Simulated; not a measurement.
# O on Li(110): change of the work function, part 3 of 5

Wanted: Δφ(θ) for O/Li(110), starting from the longbridge site.

Plane-wave DFT, r2SCAN, built-in PAW (the session's first sound run).

So far, work function, upper face (eV): step 2 (the clean slab) 3.25; step 3 (37 atoms, coverage 0.111 ML, cell 3x3) 3.04.

**4. Adsorbate added, k-mesh 6×6×1, coverage 0.25 ML**

System of this step: Li16O (O/Li(110)). The cell holds 17 atoms: 16 Li and 1 O. Cell: a = 6.045 Å, b = 6.045 Å, c = 26.146 Å, α = 90.0°, β = 90.0°, γ = 70.5°. Vacuum lies along c.

Another coverage, to see how the dipoles act on each other as their distance changes.

Input file input.yaml:

```yaml
crystal:
  lattice:
    - [4.9356053326, -3.49, 0.0]
    - [4.9356053326, 3.49, 0.0]
    - [0.0, 0.0, 26.1455521384]
  atoms:
    - { symbol: Li, position: [0.0, 0.0, 0.3442268097] }
    - { symbol: Li, position: [0.25, 0.25, 0.4386139029] }
    - { symbol: Li, position: [0.0, 0.0, 0.5330812111] }
    - { symbol: Li, position: [0.25, 0.25, 0.6233513073] }
    - { symbol: Li, position: [0.0, 0.5, 0.3442268097] }
    - { symbol: Li, position: [0.25, 0.75, 0.4386139029] }
    - { symbol: Li, position: [0.0, 0.5, 0.5330812111] }
    - { symbol: Li, position: [0.25, 0.75, 0.6233513073] }
    - { symbol: Li, position: [0.5, 0.0, 0.3442268097] }
    - { symbol: Li, position: [0.75, 0.25, 0.4386139029] }
    - { symbol: Li, position: [0.5, 0.0, 0.5330812111] }
    - { symbol: Li, position: [0.75, 0.25, 0.6233513073] }
    - { symbol: Li, position: [0.5, 0.5, 0.3442268097] }
    - { symbol: Li, position: [0.75, 0.75, 0.4386139029] }
    - { symbol: Li, position: [0.5, 0.5, 0.5330812111] }
    - { symbol: Li, position: [0.75, 0.75, 0.6233513073] }
    - { symbol: O, position: [0.0, 0.0, 0.6557731903] }
kpoints:
  mp_grid: { grid: [6, 6, 1] }
hamiltonian:
  xc: r2scan
scf:
  occupations: { method: fermi_dirac, width: 0.1 }
  convergence: { dr2_threshold: 1.0e-08 }
efield:
  axis: 3
  dipole_correction: true
  ramp_position: 0.97
  ramp_width: 0.06
relax:
  f_tol: 0.02
  max_steps: 60
  constraints: [{ sites: [0, 1, 4, 5, 8, 9, 12, 13] }]
output:
  bader: true
  dos: { projected: true, e_range: [-8, 4] }
  write_potential: true
  write_density: true
  volumetric_format: npy
  elf: true
```

On the command line:

```bash
> dft run input.yaml --threads 4 --pin off --max-ram 6144MiB --backend cpu --events-out ev --progress --plain --runs-dir out
```

Numbers of over 12 decimals in the logs are rounded to 6 here.

The program printed:

```text
[...]
Crystal: 17 atoms, lattice volume = 900.728 Å³
Basis set: ecut = 500 eV, 22679 PW (Γ), exchange–correlation on 180×180×768 points (64 copies of the dense FFT grid, shifted against one another)
Bands: 44, of which v1, the nominal top of the filled ones, is band 27 counted from 1 (26 counted from 0)
Symmetry: 4 space group operations
[...]
k-points: 13 of 36
[...]
SCF iter   1: F=—  HF=-3849.067765 eV  |F-HF|=—  |Δ(HF+E_count)|=         —  Δρ=2.71e-3  dr2=2.53e-1  dr2_τ=3.61e-2  ethr=1.77e-3  p=-0.225 e·Å  D=-4.53e-2 V/Å  ΔV_dip=1.18 eV  dr2_dipole=5.89e-2  V_vac-E_F(+/−)=4.28/3.09 eV  ⟨swp⟩=13.5  Hψ=3766  notcnv=0  defer=10
[...]
SCF iter   9: F=-3849.079383 eV  HF=-3849.079383 eV  |F-HF|=6.68e-10  |Δ(HF+E_count)|=   3.48e-8  Δρ=2.27e-7  dr2=1.34e-9  dr2_τ=9.93e-12  ethr=1.85e-11  p=-0.199 e·Å  D=-4.00e-2 V/Å  ΔV_dip=1.05 eV  dr2_dipole=2.31e-10  V_vac-E_F(+/−)=4.29/3.24 eV  ⟨swp⟩=15.8  Hψ=3173  notcnv=0
SCF 1 converged in 9 iterations: F = -3849.079383 eV  dr2 = 1.34e-9
[...]
relax step   1: F+E_penalty+E_count = -3849.07938254 eV  Δ(F+E_penalty+E_count) = +0.000e0 eV  max|allowed force component| = 2.271e0 eV/Å  Δτ_max = 0.0000 Å  (9 SCF iters, accepted)
[...]
SCF iter   8: F=-3849.997778 eV  HF=-3849.997778 eV  |F-HF|=2.58e-9  |Δ(HF+E_count)|=   7.00e-8  Δρ=6.63e-7  dr2=9.15e-9  dr2_τ=3.95e-11  ethr=1.85e-11  p=-0.083 e·Å  D=-1.67e-2 V/Å  ΔV_dip=0.44 eV  dr2_dipole=1.18e-10  V_vac-E_F(+/−)=3.68/3.24 eV  ⟨swp⟩=12.8  Hψ=3352  notcnv=0
SCF 2 converged in 8 iterations: F = -3849.997778 eV  dr2 = 9.15e-9
[...]
relax step   2: F+E_penalty+E_count = -3849.99777759 eV  Δ(F+E_penalty+E_count) = -9.184e-1 eV  max|allowed force component| = 1.668e0 eV/Å  Δτ_max = 0.1950 Å  (8 SCF iters, accepted)
[...]
SCF iter   8: F=-3850.699626 eV  HF=-3850.699626 eV  |F-HF|=4.92e-9  |Δ(HF+E_count)|=   6.78e-8  Δρ=6.83e-7  dr2=8.52e-9  dr2_τ=9.33e-11  ethr=1.85e-11  p=0.008 e·Å  D=1.55e-3 V/Å  ΔV_dip=-0.04 eV  dr2_dipole=5.95e-10  V_vac-E_F(+/−)=3.21/3.25 eV  ⟨swp⟩=14.8  Hψ=3279  notcnv=0
SCF 3 converged in 8 iterations: F = -3850.699626 eV  dr2 = 8.52e-9
[...]
relax step   3: F+E_penalty+E_count = -3850.69962605 eV  Δ(F+E_penalty+E_count) = -7.018e-1 eV  max|allowed force component| = 1.053e0 eV/Å  Δτ_max = 0.1950 Å  (8 SCF iters, accepted)
[...]
relax step   4: F+E_penalty+E_count = -3851.20474088 eV  Δ(F+E_penalty+E_count) = -5.051e-1 eV  max|allowed force component| = 7.761e-1 eV/Å  Δτ_max = 0.1977 Å  (9 SCF iters, accepted)
[...]
relax step   5: F+E_penalty+E_count = -3851.45224451 eV  Δ(F+E_penalty+E_count) = -2.475e-1 eV  max|allowed force component| = 6.139e-1 eV/Å  Δτ_max = 0.1949 Å  (9 SCF iters, accepted)
[...]
relax step   6: F+E_penalty+E_count = -3851.57163233 eV  Δ(F+E_penalty+E_count) = -1.194e-1 eV  max|allowed force component| = 1.774e-1 eV/Å  Δτ_max = 0.1949 Å  (9 SCF iters, accepted)
[...]
relax step   7: F+E_penalty+E_count = -3851.59192301 eV  Δ(F+E_penalty+E_count) = -2.029e-2 eV  max|allowed force component| = 2.814e-2 eV/Å  Δτ_max = 0.1550 Å  (9 SCF iters, accepted)
[...]
relax step   8: F+E_penalty+E_count = -3851.59210872 eV  Δ(F+E_penalty+E_count) = -1.857e-4 eV  max|allowed force component| = 2.209e-2 eV/Å  Δτ_max = 0.0196 Å  (7 SCF iters, accepted)
SCF iter   1: F=—  HF=-3851.591716 eV  |F-HF|=—  |Δ(HF+E_count)|=         —  Δρ=5.84e-5  dr2=2.28e-4  dr2_τ=1.52e-4  ethr=5.50e-6  p=0.105 e·Å  D=2.11e-2 V/Å  ΔV_dip=-0.55 eV  dr2_dipole=3.39e-5  V_vac-E_F(+/−)=2.73/3.28 eV  ⟨swp⟩=2.0  Hψ=1234  notcnv=0  defer=8
[...]
SCF iter   6: F=-3851.592277 eV  HF=-3851.592277 eV  |F-HF|=2.01e-10  |Δ(HF+E_count)|=   4.27e-9  Δρ=2.77e-7  dr2=1.42e-9  dr2_τ=5.42e-11  ethr=1.85e-11  p=0.105 e·Å  D=2.11e-2 V/Å  ΔV_dip=-0.55 eV  dr2_dipole=3.81e-15  V_vac-E_F(+/−)=2.73/3.28 eV  ⟨swp⟩=9.0  Hψ=2500  notcnv=0
SCF 9 converged in 6 iterations: F = -3851.592277 eV  dr2 = 1.42e-9
relax step   9: F+E_penalty+E_count = -3851.59227740 eV  Δ(F+E_penalty+E_count) = -1.687e-4 eV  max|allowed force component| = 1.115e-3 eV/Å  Δτ_max = 0.0122 Å  (6 SCF iters, accepted)
[...]
SCF iter   2: F=-3851.592277 eV  HF=-3851.592277 eV  |F-HF|=4.37e-11  |Δ(HF+E_count)|=  4.40e-10  Δρ=1.32e-7  dr2=2.84e-10  dr2_τ=1.08e-11  ethr=2.63e-12  p=0.105 e·Å  D=2.11e-2 V/Å  ΔV_dip=-0.55 eV  dr2_dipole=3.67e-13  V_vac-E_F(+/−)=2.73/3.28 eV  ⟨swp⟩=6.8  Hψ=2110  notcnv=0
SCF 10 converged in 2 iterations: F = -3851.592277 eV  dr2 = 2.84e-10
[...]
SCF converged after 2 iterations
Free energy (F): -3851.592277 eV
[...]
Internal energy: -3851.344760 eV  (E = F + TS)
E sigma→0 (E₀):  -3851.468518 eV
Entropy (-TS):   -0.247518 eV (-14.560 meV/atom)
Fermi energy:    -1.339061 eV
Dipole field:    D = 0.021067 V/Å  (p = 0.104864 e·Å, saw-weighted, corrected)
Work function:   Φ+ = 2.7267 eV   Φ− = 3.2775 eV
[...]
--- Forces (eV/Å), atoms counted from 1 ---
  atom   1  Li     0.00000000     0.00000000     0.04219611
  atom   2  Li    -0.01538810     0.00000000    -0.13212616
  atom   3  Li     0.00000000     0.00000000     0.00037830
  atom   4  Li    -0.00095305     0.00000000     0.00037611
  atom   5  Li     0.00000000    -0.00000000     0.08824111
  atom   6  Li     0.00000000     0.07760133    -0.02320286
  atom   7  Li     0.00000000     0.00000000     0.00007782
  atom   8  Li     0.00000000    -0.00057443    -0.00028878
  atom   9  Li     0.00000000     0.00000000     0.08824111
  atom  10  Li     0.00000000    -0.07760133    -0.02320286
  atom  11  Li     0.00000000     0.00000000     0.00007782
  atom  12  Li     0.00000000     0.00057443    -0.00028878
  atom  13  Li     0.00000000     0.00000000     0.09154379
  atom  14  Li     0.01538810     0.00000000    -0.13212616
  atom  15  Li     0.00000000     0.00000000    -0.00111953
  atom  16  Li     0.00095305     0.00000000     0.00037611
  atom  17  O      0.00000000     0.00000000     0.00047754
  max |Σ_I F_I| component: 3.69e-4 eV/Å
--- Band table (eV; the first three rows and the last of 13) ---
  k-point 0: bands = [... 23 lower, -1.5466, -1.3219, -1.2781, -1.2338, -1.1440, -1.0121, -0.9256, -0.7558, ... 13 higher]
  k-point 1: bands = [... 23 lower, -2.2881, -1.6102, -1.4611, -1.4199, -1.0048, -0.8379, -0.7730, -0.6798, ... 13 higher]
  k-point 2: bands = [... 23 lower, -2.5290, -2.2721, -1.5682, -1.3226, -1.1362, -1.0784, -0.7022, -0.2378, ... 13 higher]
  k-point 12: bands = [... 23 lower, -2.6842, -2.3038, -2.2906, -1.6858, -1.6311, -1.3926, -1.0468, -0.2611, ... 13 higher]
--- Relaxed structure (9 steps of the walk, 9 accepted, 0 SCFs on fresh bases) ---
  F+E_penalty+E_count = -3851.59227740 eV   max|allowed force component| = 1.115e-3 eV/Å
  atoms:
    - { symbol: Li, position: [0.0, 0.0, 0.344227] }
    - { symbol: Li, position: [0.25, 0.25, 0.438614] }
    - { symbol: Li, position: [0.0, 0.0, 0.543269] }
    - { symbol: Li, position: [0.185109, 0.185109, 0.621112] }
    - { symbol: Li, position: [0.0, 0.5, 0.344227] }
    - { symbol: Li, position: [0.25, 0.75, 0.438614] }
    - { symbol: Li, position: [0.0, 0.5, 0.528277] }
    - { symbol: Li, position: [0.261763, 0.738237, 0.620225] }
    - { symbol: Li, position: [0.5, 0.0, 0.344227] }
    - { symbol: Li, position: [0.75, 0.25, 0.438614] }
    - { symbol: Li, position: [0.5, 0.0, 0.528277] }
    - { symbol: Li, position: [0.738237, 0.261763, 0.620225] }
    - { symbol: Li, position: [0.5, 0.5, 0.344227] }
    - { symbol: Li, position: [0.75, 0.75, 0.438614] }
    - { symbol: Li, position: [0.5, 0.5, 0.529350] }
    - { symbol: Li, position: [0.814891, 0.814891, 0.621112] }
    - { symbol: O, position: [0.0, 0.0, 0.614883] }
--- Bader charges: 17 sites ---
  site symbol  charge [e]  shift [e] shared [e]
     0     Li      0.8115     0.0004    -0.0269
     1     Li      0.8296     0.0002     0.0195
     2     Li      0.8445     0.0002     0.3857
     3     Li      0.8361     0.0014     0.4649
     4     Li      0.8102     0.0004    -0.0146
     5     Li      0.8325     0.0001     0.0248
     6     Li      0.8231     0.0002    -0.0391
     7     Li      0.8445     0.0004     0.3271
     8     Li      0.8102     0.0004    -0.0146
     9     Li      0.8325     0.0001     0.0248
    10     Li      0.8231     0.0002    -0.0391
    11     Li      0.8445     0.0004     0.3271
    12     Li      0.8080     0.0004    -0.0169
    13     Li      0.8296     0.0002     0.0195
    14     Li      0.8233     0.0002     0.0278
    15     Li      0.8361     0.0014     0.4649
    16      O     -1.9350     0.0023    -1.9350
  maxima off the nuclei: 19, with 11.3045 electrons
[...]
charge, to which what the maxima have on the atom's side is counted
  estimated error of the sums over rays = 8.0e-4 e
```

Elapsed: 4 min, on 4 threads of Intel Xeon 6975P-C (Granite Rapids), shared host; peak memory 3 GiB.

The steps of the relaxation:

```tsv
step	energy less that of the first step (eV)	largest force component (eV/Å)
1	0.0000	2.2714
2	-0.9184	1.6679
3	-1.6202	1.0533
4	-2.1254	0.7761
5	-2.3729	0.6139
6	-2.4922	0.1774
7	-2.5125	0.0281
8	-2.5127	0.0221
9	-2.5129	0.0011
```

The run keeps the 4 symmetry operations that it works with, so distortions that break them were not tested.

The atoms that moved most (Å):

```tsv
atom	dx	dy	dz	length
O17	0.000	0.000	-1.069	1.069
Li4	-0.641	0.000	-0.059	0.643
Li16	0.641	0.000	-0.059	0.643
Li3	0.000	0.000	0.266	0.266
Li11	0.000	0.000	-0.126	0.126
Li7	0.000	0.000	-0.126	0.126
Li8	0.000	-0.082	-0.082	0.116
Li12	0.000	0.082	-0.082	0.116
```

The relaxed structure:

```xyz
17
Lattice="4.9356 -3.4900 0.0000 4.9356 3.4900 0.0000 0.0000 0.0000 26.1456" Properties=species:S:1:pos:R:3
Li    0.0000    0.0000    9.0000
Li    2.4678    0.0000   11.4678
Li    0.0000    0.0000   14.2041
Li    1.8273    0.0000   16.2393
Li    2.4678    1.7450    9.0000
Li    4.9356    1.7450   11.4678
Li    2.4678    1.7450   13.8121
Li    4.9356    1.6629   16.2161
Li    2.4678   -1.7450    9.0000
Li    4.9356   -1.7450   11.4678
Li    2.4678   -1.7450   13.8121
Li    4.9356   -1.6629   16.2161
Li    4.9356    0.0000    9.0000
Li    7.4034    0.0000   11.4678
Li    4.9356    0.0000   13.8401
Li    8.0440    0.0000   16.2393
O     0.0000    0.0000   16.0765
```

Numbers from this step:

```
energy at zero smearing        : -3851.4685 eV
work function, upper face      : 2.727 eV
work function, lower face      : 3.277 eV
dipole along the normal        : 0.1049 e·Å
step between the vacuum levels : -0.5508 eV
```

The density of states has structure finer than the step of the table below, so its rows give means over 0.25 eV, whole bins alone (the curve runs from -8 to 1.98 eV). Peaks (eV: height): -4.420: 46.0, -4.330: 47.7, -4.060: 32.1, -0.360: 10.8, 0.120: 12.8, 1.050: 14.2, 1.560: 12.3.

Density of states against energy, zero at the Fermi level; means over each step:

```tsv
energy (eV)	density of states (states/eV a cell)
-4.75	0
-4.50	10.1
-4.25	10.2
-4.00	6.73
-3.75	0
-3.50	0.873
-3.25	1.82
-3.00	1.78
-2.75	2.31
-2.50	3.23
-2.25	3.67
-2.00	3.15
-1.75	3.62
-1.50	5.64
-1.25	4.21
-1.00	5.33
-0.75	5.62
-0.50	4.62
-0.25	5.68
0.00	8.36
0.25	7.48
0.50	6.13
0.75	7.68
1.00	11.2
1.25	6.50
1.50	7.14
1.75	5.33
```

Projected DOS per atom over height of the atomic layer and energy from the Fermi level. Layers: Li4 Li4 Li4 Li4O from below.

Ten even steps from '0' (0.00 states/eV) to '9' (1.56 states/eV), each cell a mean:
```
0001
0001
1111
1111
2221
2111
2211
2111
1110
1110
0100
0100
0000
0009
0005
0000
0000
0000
0000
0000
0000
0000
```
Columns: height of the atomic layer (Å) from 9 to 16.2; rows upwards: energy from the Fermi level (eV) from -7.96 to 1.95.

ELF in the ca plane at fractional y = 0.000, with atoms of Li and O within 0.2 Å of it. It is the smooth field of the valence electrons, not physical close to the nuclei.

Values in units of 1e-1, 9 rows by 16 columns, each cell a mean:
```
1.7 2.3 3.5 4.5 5.2 6.1 2.4 4.2 6.3 7.5 4.6 0.6 0.0 0.0 0.0 0.0
3.9 3.9 4.1 6.1 4.8 6.3 4.9 1.2 3.6 5.1 2.3 0.3 0.1 0.0 0.0 0.0
4.3 5.0 5.4 6.3 5.1 6.4 4.6 2.8 2.1 1.0 0.9 0.6 0.2 0.0 0.0 0.0
2.3 1.6 2.4 5.0 5.9 5.7 2.3 1.9 5.6 5.5 4.7 2.2 0.4 0.0 0.0 0.0
1.3 4.1 5.8 4.2 6.3 5.1 5.3 4.3 6.4 7.9 6.5 3.1 0.6 0.1 0.0 0.0
3.0 1.5 1.8 5.5 5.7 6.0 1.7 1.4 4.6 3.7 3.3 1.6 0.3 0.0 0.0 0.0
4.5 6.1 6.5 6.4 4.9 6.4 5.6 3.0 1.8 1.3 0.8 0.4 0.1 0.0 0.0 0.0
3.3 2.2 2.4 5.7 4.9 6.2 3.9 0.7 4.8 6.7 3.2 0.4 0.1 0.0 0.0 0.0
1.3 3.5 5.0 4.1 5.3 6.1 2.6 6.1 6.2 6.7 4.8 0.7 0.0 0.0 0.0 0.0
```
Columns run along c (16.0 Å, from fractional 0.27 to 0.89 of the cell), rows up along a (6.0 Å). Atoms in or near the plane, at fractional coordinates: Li at (0.34, 0.00), Li at (0.54, 0.00), Li at (0.34, 0.50), Li at (0.53, 0.50), O at (0.61, 0.00).

Valence density in the ca plane at fractional y = 0.000, with atoms of Li and O within 0.2 Å of it. It is the smooth field of the valence electrons, not physical close to the nuclei.

Ten steps, logarithmic in the rise over the least value, from '0' (0.0 e/Å³) to '9' (7.0 e/Å³), each cell a mean:
```
00015883111111111138853689852100000000000000
00001321111111111112312466531000000000000000
00000111111111111111111233321000000000000000
00001111111111111111111111110000000000000000
00000111111111111111111111000000000000000000
00001111111111111111111110000000000000000000
00003662111111111266311111000000000000000000
00016994111111111599611111000000000000000000
00015883111111111488511111000000000000000000
00001331111111111133111110000000000000000000
00000111111111111111111110000000000000000000
00001111111111111111111111100000000000000000
00000111111111111111111122210000000000000000
00001111111111111111112345421000000000000000
00003652111111111125633578742000000000000000
00016994111111111149963699852100000000000000
```
Columns run along c (16.0 Å, from fractional 0.27 to 0.89 of the cell), rows up along a (6.0 Å). Atoms in or near the plane, at fractional coordinates: Li at (0.34, 0.00), Li at (0.54, 0.00), Li at (0.34, 0.50), Li at (0.53, 0.50), O at (0.61, 0.00).

Electrostatic potential energy in the ca plane at fractional y = 0.000, with atoms of Li and O within 0.2 Å of it. With pseudopotentials it is smooth inside the atoms' cores, unlike the true potential.

Values in eV, 9 rows by 16 columns, each cell a mean:
```
  0 -11 -16   0   1   1  -5 -19  -9 -18   2   2   2   2   2   2
  1  -2  -2   1   0   1   0  -2   0  -1   1   1   1   2   2   2
  1  -1  -1   1   0   1   0  -1   0  -2   0   1   1   2   2   2
  0  -9 -12   0   1   0 -11  -9   0   0   1   1   1   2   2   2
  0 -16 -21   0   1   0 -20 -17   0   1   1   1   1   2   2   2
  1  -5  -7   0   1   0  -6  -5   0  -1   0   1   1   2   2   2
  1   0   0   1   0   1   0   0   0  -2   0   1   1   2   2   2
  1  -3  -4   1   0   1  -1  -5   0  -3   1   1   1   2   2   2
  0 -14 -20   0   1   1  -8 -24 -12 -23   2   2   2   2   2   2
```
Columns run along c (16.0 Å, from fractional 0.27 to 0.89 of the cell; values clipped at the 3rd and 97th percentile), rows up along a (6.0 Å). Atoms in or near the plane, at fractional coordinates: Li at (0.34, 0.00), Li at (0.54, 0.00), Li at (0.34, 0.50), Li at (0.53, 0.50), O at (0.61, 0.00).

The relaxation took 9 steps and lowered the energy by 2.5 eV; the largest force on the free atoms ends at 0.0011 eV/Å.

By hand: a sheet of dipoles makes a step −p/(ε₀A) in the electron's potential. With e/ε₀ = 180.95 V·Å, p = 0.1049 e·Å and A = 34.45 Å², that is −180.95 × (0.1049) / 34.45 = -0.551 eV, and the two vacuum levels of the run differ by -0.551 eV.

The covered face has 2.73 eV, -0.53 eV against the clean one; the bare back face has moved by -0.03 eV, a measure of how thin the slab is. The added atoms end 0.2 Å under the highest substrate atom on average, so this is no overlayer any more.

**5. The covered slab, k-mesh 6×6×1, coverage 0.5 ML**

System of this step: Li8O (O/Li(110)). The cell holds 18 atoms: 16 Li and 2 O. Cell: a = 6.045 Å, b = 6.045 Å, c = 26.146 Å, α = 90.0°, β = 90.0°, γ = 70.5°. Vacuum lies along c.

Another coverage, to see how the dipoles act on each other as their distance changes.

input.yaml, as its differences from that of step 4:

```diff
@@ -23,2 +23,3 @@
     - { symbol: O, position: [0.0, 0.0, 0.6557731903] }
+    - { symbol: O, position: [0.5, 0.5, 0.6557731903] }
 kpoints:
@@ -45,2 +46 @@
   volumetric_format: npy
-  elf: true
```

The program printed:

```text
[...]
Crystal: 18 atoms, lattice volume = 900.728 Å³
Basis set: ecut = 500 eV, 22679 PW (Γ), exchange–correlation on 180×180×768 points (64 copies of the dense FFT grid, shifted against one another)
Bands: 48, of which v1, the nominal top of the filled ones, is band 30 counted from 1 (29 counted from 0)
Symmetry: 8 space group operations
[...]
7     Li      0.8788     0.0012     0.8667
[...]
14     Li      0.8544     0.0005     0.6093
    15     Li      0.8780     0.0000     0.7740
    16      O     -1.8888     0.0019    -1.8888
    17      O     -1.8888     0.0019    -1.8888
  maxima off the nuclei: 8, with 9.5614 electrons
[...]
charge, to which what the maxima have on the atom's side is counted
  estimated error of the sums over rays = 6.8e-4 e
[key lines of the parts left out:]
SCF converged after 2 iterations
Free energy (F): -4421.027737 eV
Fermi energy:    -1.140100 eV
Dipole field:    D = 0.039419 V/Å  (p = 0.196216 e·Å, saw-weighted, corrected)
Work function:   Φ+ = 2.2763 eV   Φ− = 3.3070 eV
```

Wall time 3.8 min (4 threads); peak memory 3.1 GiB; 15 min of CPU time.

The steps of the relaxation:

```tsv
step	energy less that of the first step (eV)	largest force component (eV/Å)
1	0.0000	3.0751
2	-1.5588	2.2318
3	-2.5742	1.4492
4	-3.2978	1.0006
5	-3.9718	0.6745
6	-4.0910	1.1986
7	-4.2509	0.2735
8	-4.3299	0.1700
9	-4.3413	0.0754
10	-4.3441	0.0056
```

The run keeps the 8 symmetry operations that it works with, so distortions that break them were not tested.

The atoms that moved most (Å):

```tsv
atom	dx	dy	dz	length
Li3	0.000	0.000	0.713	0.713
Li15	0.000	0.000	0.713	0.713
O18	0.000	0.000	-0.696	0.696
O17	0.000	0.000	-0.696	0.696
Li12	0.000	0.000	0.530	0.530
Li8	0.000	0.000	0.530	0.530
Li7	0.000	0.000	-0.309	0.309
Li11	0.000	0.000	-0.309	0.309
```

Final coordinates:

```xyz
18
Lattice="4.9356 -3.4900 0.0000 4.9356 3.4900 0.0000 0.0000 0.0000 26.1456" Properties=species:S:1:pos:R:3
Li    0.0000    0.0000    9.0000
Li    2.4678    0.0000   11.4678
Li    0.0000    0.0000   14.6503
Li    2.4678    0.0000   16.2429
Li    2.4678    1.7450    9.0000
Li    4.9356    1.7450   11.4678
Li    2.4678    1.7450   13.6286
Li    4.9356    1.7450   16.8281
Li    2.4678   -1.7450    9.0000
Li    4.9356   -1.7450   11.4678
Li    2.4678   -1.7450   13.6286
Li    4.9356   -1.7450   16.8281
Li    4.9356    0.0000    9.0000
Li    7.4034    0.0000   11.4678
Li    4.9356    0.0000   14.6503
Li    7.4034    0.0000   16.2429
O     0.0000    0.0000   16.4499
O     4.9356    0.0000   16.4499
```

The density of states has structure finer than the step of the table below, so its rows give means over 0.5 eV, whole bins alone (the curve runs from -8 to 1.98 eV). Peaks (eV: height): -3.73: 16.5, -3.67: 20.6, -3.55: 27.3, -3.40: 15.1, -3.22: 21.3, -3.07: 33.6, 0.24: 15.4.

Density of states against energy, zero at the Fermi level; means over each step:

```tsv
energy (eV)	density of states (states/eV a cell)
-4.5	0
-4.0	2.49
-3.5	13.4
-3.0	9.82
-2.5	2.18
-2.0	3.37
-1.5	3.32
-1.0	4.74
-0.5	4.96
0.0	7.32
0.5	6.67
1.0	8.39
1.5	7.57
```

The relaxation took 10 steps and lowered the energy by 4.3 eV; the largest force on the free atoms ends at 0.0056 eV/Å.

The covered face has 2.28 eV, -0.98 eV against the clean one; the bare back face has moved by -0.00 eV, a measure of how thin the slab is. The added atoms end 0.4 Å under the highest substrate atom on average, so this is no overlayer any more.

(Continued in part 4 of 5.)

[Logs are printed without paths, hosts, clocks, repeated set-up lines and the standing remarks that a program may print on its own settings, such as how far it seeks lower states.]

[Hosts, paths, dates, database ids (printed as entryN), source tags and the programs' standing remarks are cut or masked in the printed files.]

[Maps of the electrostatic potential energy from the program leave out the sawtooth potential of an applied field or a dipole correction, so their vacuum need not be flat; planar profiles and work functions include it.]

[The density of states shown here was stored with 400 of the rows of the run's finer table, so its peaks can read low, often by over a quarter, or be missed, and its means over a window can be off by a tenth or more.]
